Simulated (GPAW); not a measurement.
**Quasiparticle gap of MoS2 (bilayer of trigonal-prismatic sheets, stacked parallel) in GPAW**

How does a plane-wave GW calculation on MoS2 (bilayer of trigonal-prismatic sheets, stacked parallel) run from the first input to the gap?

Main program and level: GPAW 26.7.0; LDA and many-body steps on it, plane waves.

Most raw output is cut from this account.

**1. Set-up**

The cell holds 6 atoms: 2 Mo and 4 S. Its edges and angles: a = 3.185 Å, b = 3.185 Å, c = 20.300 Å, α = 90.0°, β = 90.0°, γ = 120.0°. It derives from MoS2. Vacuum lies along c.

Coordinates:

```cif
data_structure
_symmetry_space_group_name_H-M 'P 1'
_symmetry_Int_Tables_number 1
_cell_length_a 3.1850
_cell_length_b 3.1850
_cell_length_c 20.3000
_cell_angle_alpha 90.000
_cell_angle_beta 90.000
_cell_angle_gamma 120.000
_cell_volume 178.34
loop_
_atom_site_label
_atom_site_type_symbol
_atom_site_fract_x
_atom_site_fract_y
_atom_site_fract_z
_atom_site_occupancy
Mo1 Mo 0.33333 0.66667 0.34877 1
S2 S 0.66667 0.33333 0.42611 1
S3 S 0.66667 0.33333 0.27143 1
Mo4 Mo 0.00000 0.00000 0.65123 1
S5 S 0.33333 0.66667 0.72857 1
S6 S 0.33333 0.66667 0.57389 1
```

The start is a generated structure, not a measured one.

**2. Relaxation**

This step: GPAW 26.7.0; DFT, LDA, plane waves, PAW.

Gaps follow bond lengths, so the structure is brought to rest first.

run.py reads:

```python
import json
import numpy as np
from gpaw.mpi import world
from ase import Atoms
from ase.constraints import FixSymmetry
from ase.filters import FrechetCellFilter
from ase.optimize import BFGS
from gpaw import GPAW, PW, FermiDirac

atoms = Atoms(['Mo', 'S', 'S', 'Mo', 'S', 'S'],
    cell=[[3.1850000000, 0.0000000000, 0.0000000000],
      [-1.5925000000, 2.7582909111, 0.0000000000],
      [0.0000000000, 0.0000000000, 20.3000000000]],
    scaled_positions=[[0.3333333333, 0.6666666667, 0.3487684729],
      [0.6666666667, 0.3333333333, 0.4261083744],
      [0.6666666667, 0.3333333333, 0.2714285715],
      [0.0000000000, 0.0000000000, 0.6512315271],
      [0.3333333333, 0.6666666667, 0.7285714285],
      [0.3333333333, 0.6666666667, 0.5738916256]],
    pbc=(True, True, False))
atoms.set_constraint(FixSymmetry(atoms))
atoms.calc = GPAW(mode=PW(550),
    xc='LDA',
    kpts={'size': (9, 9, 1), 'gamma': True},
    occupations=FermiDirac(0.02),
    convergence={'density': 1e-5},
    txt='relax.txt')
steps = []
opt = BFGS(FrechetCellFilter(atoms, mask=[1, 1, 0, 0, 0, 1]), logfile='bfgs.log')
opt.attach(lambda: steps.append([atoms.get_potential_energy(), atoms.cell[:], atoms.positions.copy(), atoms.get_forces()]))
converged = opt.run(fmax=0.03, steps=50)
res = {'converged': bool(converged), 'steps': steps, 'cell': atoms.cell[:], 'frac': atoms.get_scaled_positions()}

if world.rank == 0:
    with open('result.json', 'w') as f:
        json.dump(res, f, default=lambda x: x.tolist())
```

Command:

```sh
mpirun -n 8 gpaw python run.py
```

The job ended after 96 s (8 MPI ranks of Arm Neoverse V1, shared host; peak memory 1.8 GiB; 12 min of CPU time).

Step by step:

```
step  energy less that of the first step (eV)  largest force (eV/Å)
   1                                   0.0000                0.7856
   2                                  -0.0483                0.5420
   3                                  -0.1140                0.2556
   4                                  -0.1188                0.2123
   5                                  -0.1421                0.1068
   6                                  -0.1428                0.0583
   7                                  -0.1429                0.0187
```

The atoms that moved most (Å):

```
atom     dx     dy      dz  length
  S3  0.000  0.000   0.024   0.024
  S5  0.000  0.000  -0.024   0.024
  S6  0.000  0.000   0.011   0.011
  S2  0.000  0.000  -0.011   0.011
 Mo4  0.000  0.000  -0.006   0.006
 Mo1  0.000  0.000   0.005   0.005
```

The relaxed structure:

```xyz
6
Lattice="3.1174 0.0000 0.0000 -1.5587 2.6997 0.0000 0.0000 0.0000 20.3000" Properties=species:S:1:pos:R:3
Mo    0.0000    1.7998    7.0853
S     1.5587    0.8999    8.6388
S     1.5587    0.8999    5.5339
Mo    0.0000    0.0000   13.2144
S     0.0000    1.7998   14.7663
S     0.0000    1.7998   11.6614
```

**3. Ground state**

The ground-state density comes first.

run.py reads:

```python
import json
import numpy as np
from gpaw.mpi import world
from ase import Atoms
from gpaw import GPAW, PW, FermiDirac

atoms = Atoms(['Mo', 'S', 'S', 'Mo', 'S', 'S'],
    cell=[[3.1173824219, 0.0000000000, 0.0000000000],
      [-1.5586912109, 2.6997323707, 0.0000000000],
      [0.0000000000, 0.0000000000, 20.3000000000]],
    scaled_positions=[[0.3333333333, 0.6666666667, 0.3490284951],
      [0.6666666667, 0.3333333333, 0.4255553881],
      [0.6666666667, 0.3333333333, 0.2726034985],
      [1.0000000000, 0.0000000000, 0.6509536089],
      [0.3333333333, 0.6666666667, 0.7274054268],
      [0.3333333333, 0.6666666667, 0.5744540639]],
    pbc=(True, True, False))
calc = GPAW(mode=PW(450),
    xc='LDA',
    kpts={'size': (12, 12, 1), 'gamma': True},
    occupations=FermiDirac(0.001),
    nbands=-9,
    convergence={'density': 1e-6, 'bands': -3},
    maxiter=100,
    txt='gs.txt')
atoms.calc = calc
res = {'energy': atoms.get_potential_energy(), 'forces': atoms.get_forces(), 'stress': atoms.get_stress()}
kpts = calc.get_ibz_k_points()
res['kpts'] = kpts
res['eigenvalues'] = [calc.get_eigenvalues(kpt=k) for k in range(len(kpts))]
res['n_electrons'] = calc.get_number_of_electrons()
calc.write('gs.gpw')

if world.rank == 0:
    with open('result.json', 'w') as f:
        json.dump(res, f, default=lambda x: x.tolist())
```

Command:

```sh
mpirun -n 8 gpaw python run.py
```

Run time: 35 s. Hardware: 8 MPI ranks; peak memory 1.4 GiB.

This step gave:

* total energy: -49.57 eV
* gap: 1.296 eV
* k of the valence top: 0, 0, 0
* k of the conduction bottom: 0.3333, -0.1667, 0
* least direct gap: 1.793 eV

The gap is indirect, with the least direct gap 0.50 eV higher.

**4. Bands along the symmetry lines**

The cheap functional maps the bands first; the places of the edges decide which points the dearer methods must see.

run.py reads:

```python
import json
import numpy as np
from gpaw.mpi import world
from gpaw import GPAW

path = [[0.000000, 0.000000, 0.000000],
    [0.062500, 0.000000, 0.000000],
    [0.125000, 0.000000, 0.000000],
    [0.187500, 0.000000, 0.000000],
    [0.250000, 0.000000, 0.000000],
    [0.312500, 0.000000, 0.000000],
    [0.375000, 0.000000, 0.000000],
    [0.437500, 0.000000, 0.000000],
    [0.500000, 0.000000, 0.000000],
    [0.479167, 0.041667, 0.000000],
    [0.458333, 0.083333, 0.000000],
    [0.437500, 0.125000, 0.000000],
    [0.416667, 0.166667, 0.000000],
    [0.395833, 0.208333, 0.000000],
    [0.375000, 0.250000, 0.000000],
    [0.354167, 0.291667, 0.000000],
    [0.333333, 0.333333, 0.000000],
    [0.291667, 0.291667, 0.000000],
    [0.250000, 0.250000, 0.000000],
    [0.208333, 0.208333, 0.000000],
    [0.166667, 0.166667, 0.000000],
    [0.125000, 0.125000, 0.000000],
    [0.083333, 0.083333, 0.000000],
    [0.041667, 0.041667, 0.000000],
    [0.000000, 0.000000, 0.000000]]
calc = GPAW('gs.gpw').fixed_density(kpts=path,
    symmetry='off',
    nbands=36,
    convergence={'bands': 32},
    txt='bands.txt')
res = {}
kpts = calc.get_ibz_k_points()
res['kpts'] = kpts
res['eigenvalues'] = [calc.get_eigenvalues(kpt=k) for k in range(len(kpts))]
res['n_electrons'] = calc.get_number_of_electrons()

if world.rank == 0:
    with open('result.json', 'w') as f:
        json.dump(res, f, default=lambda x: x.tolist())
```

Command:

```sh
mpirun -n 8 gpaw python run.py
```

It took 57 s on 8 MPI ranks; peak memory 1.5 GiB; 3.2 min of CPU time.

Numbers from this step:

```
gap                        : 1.296 eV
k of the valence top       : 0, 0, 0
k of the conduction bottom : 0.1667, 0.1667, 0
least direct gap           : 1.793 eV
```

The gap is 1.296 eV, as in the run before at this level.

Electronic bands along the path, in eV, zero at the top of the highest filled band:

```
  point  band 23  band 24  band 25  band 26  band 27  band 28  band 29  band 30
      Γ    -1.88    -1.82    -0.78     0.00     2.44     2.44     2.52     2.52
halfway    -2.01    -1.59    -1.30    -1.16     1.55     1.99     1.99     2.11
      M    -1.37    -1.26    -1.17    -1.06     1.96     2.02     2.41     2.54
halfway    -2.46    -2.29    -0.81    -0.72     1.82     1.88     2.69     2.84
      K    -2.69    -2.57    -0.50    -0.44     1.35     1.41     2.50     2.52
halfway    -1.57    -1.36    -1.29    -1.25     1.30     1.67     2.11     2.17
      Γ    -1.88    -1.82    -0.78     0.00     2.44     2.44     2.52     2.52
```

**5. Empty states on the mesh, 9×9×1 mesh, 287 bands**

The sums over transitions need many empty states on a uniform mesh; this step solves for them.

run.py reads:

```python
import json
import numpy as np
from gpaw.mpi import world
from gpaw import GPAW

calc = GPAW('gs.gpw').fixed_density(kpts={'size': (9, 9, 1), 'gamma': True},
    parallel={'domain': 1, 'band': 1},
    txt='nscf.txt')
calc.diagonalize_full_hamiltonian(nbands=287)
calc.write('full.gpw', mode='all')
res = {}
kpts = calc.get_ibz_k_points()
res['kpts'] = kpts
res['eigenvalues'] = [calc.get_eigenvalues(kpt=k) for k in range(len(kpts))]
res['n_electrons'] = calc.get_number_of_electrons()

if world.rank == 0:
    with open('result.json', 'w') as f:
        json.dump(res, f, default=lambda x: x.tolist())
```

Command:

```sh
mpirun -n 8 gpaw python run.py
```

It took 2.4 min on 8 MPI ranks; peak memory 8.9 GiB; 17 min of CPU time.

Numbers from this step:

* gap: 1.354 eV
* k of the valence top: 0, 0, 0
* k of the conduction bottom: 0.3333, 0.3333, 0
* least direct gap: 1.793 eV
* k points computed: 12
* lowest point of the top converged band, above the valence top: 71.1593 eV

On this mesh the gap is 1.354 eV. The earlier step found 1.296 eV, so this mesh misses an edge.

**6. Screening and self-energy, 9×9×1 mesh, 129 bands, screening to 48 eV**

G0W0 replaces the xc potential by the self-energy, built once from these orbitals. Only a window of levels is corrected, while the sums run over the empty bands that the input names.

This step: G0W0 on LDA, plane waves, PAW.

run.py reads:

```python
import json
import numpy as np
from gpaw.mpi import world
from gpaw.response.g0w0 import G0W0

gw = G0W0('full.gpw',
    filename='gw',
    kpts=[0, 6],
    bands=(24, 28),
    ecut=48,
    nbands=129,
    truncation='2D',
    integrate_gamma='sphere',
    q0_correction=True,
    frequencies={'type': 'nonlinear', 'domega0': 0.15, 'omega2': 15.0},
    eta=0.1,
    nblocksmax=True)
gw.calculate()
res = {mode: {k: v for k, v in r.items() if k != 'sigma_eskwn'}
       for mode, r in gw.all_results.items()}

if world.rank == 0:
    with open('result.json', 'w') as f:
        json.dump(res, f, default=lambda x: x.tolist())
```

Command:

```sh
mpirun -n 8 gpaw python run.py
```

Run time: 2.9 min. Hardware: 8 MPI ranks; peak memory 3.5 GiB.

Numbers from this step:

* G0W0 gap on the points computed: 2.289 eV
* least direct G0W0 gap on the computed points: 2.555 eV
* Z at the valence top: 0.7469
* Z at the conduction bottom: 0.7460
* starting gap on the mesh: 1.354 eV
* k of the valence top: 0, 0, 0
* k of the conduction bottom: 0.3333, 0.3333, 0

The gap on the mesh goes from 1.35 eV to 2.29 eV, a correction of +0.93 eV. The start differs from the 1.30 eV found before because the two sample other k points.

Limits: finite bands, cutoff and mesh; no spin-orbit coupling. v1 is the top filled band, c1 the lowest empty one. The levels before and after the correction (eV, zero at the valence-band top of each column):

```
           conduction bottom  valence top
Kohn-Sham               1.35         0.00
     G0W0               2.29         0.00
```

```
                        level  energy (eV)
Kohn-Sham                Γ v2       -0.781
Kohn-Sham                Γ v1        0.000
Kohn-Sham             Γ c1-c2        2.444
Kohn-Sham  (0.333 0.333 0) v2       -0.504
Kohn-Sham  (0.333 0.333 0) v1       -0.439
Kohn-Sham  (0.333 0.333 0) c1        1.354
Kohn-Sham  (0.333 0.333 0) c2        1.408
     G0W0                Γ v2       -0.865
     G0W0                Γ v1        0.000
     G0W0             Γ c1-c2        3.179
     G0W0  (0.333 0.333 0) v2       -0.334
     G0W0  (0.333 0.333 0) v1       -0.266
     G0W0  (0.333 0.333 0) c1        2.289
     G0W0  (0.333 0.333 0) c2        2.341
```

**7. Where the time went**

Times are wall times on 8 MPI ranks of Arm Neoverse V1, shared host. The host was busy with other work, so they are no guide to cost.

```
                          step     time  share  memory (GiB)
                    relaxation     96 s   19 %           1.8
                  ground state     35 s    7 %           1.4
bands along the symmetry lines     57 s   11 %           1.5
      empty states on the mesh  2.4 min   28 %           8.9
     screening and self-energy  2.9 min   34 %           3.5
```

**8. Outcome**

| Quantity | Value |
| --- | --- |
| LDA gap | 1.30 eV, indirect |
| G0W0 gap on the mesh | 2.29 eV |
| G0W0 gap over the zone (rigid shift) | 2.23 eV |
| GW settings | 9×9×1 mesh, 129 bands, screening to 48 eV, full frequency, Hilbert transform |
| known limits | not at the basis limit; no spin-orbit coupling |

What this shows: G0W0 moves the gap on the mesh from 1.35 eV to 2.29 eV (+0.93 eV), with Z of 0.75 and 0.75 at the edges. The mesh misses the band edges by 0.06 eV in all; a rigid shift gives 2.23 eV for the zone. Only 2 of the mesh's irreducible points were corrected, so a valley elsewhere could overtake. Bands and cutoff are finite, so the gap is not at the basis limit. The miss can reach some tenths of an eV and take either sign; the mesh is an error of its own. These stock PAW sets were not made for GW. In the G0W0 run levels were corrected at 2 k points alone, so a gap called «on the mesh» is the least over those, and an edge elsewhere would be missed. A denser mesh or path gives a starting gap of 1.30 eV: the GW mesh misses a band edge, so its gaps are not the fundamental one. The many-body steps are scalar-relativistic: spin-orbit coupling is not in them.

[Paths, hosts, dates, memory and timing lines, banners, echoed tables and standing remarks are left out of the program output.]

[Logs are printed without paths, hosts, clocks, repeated set-up lines and the standing remarks that a program may print on its own settings, such as how far it seeks lower states.]

[Runs of the session that timed out or met a known fault of the program may be left out.]

[Hosts, paths, dates, database ids (printed as entryN), source tags and the programs' standing remarks are cut or masked in the printed files.]
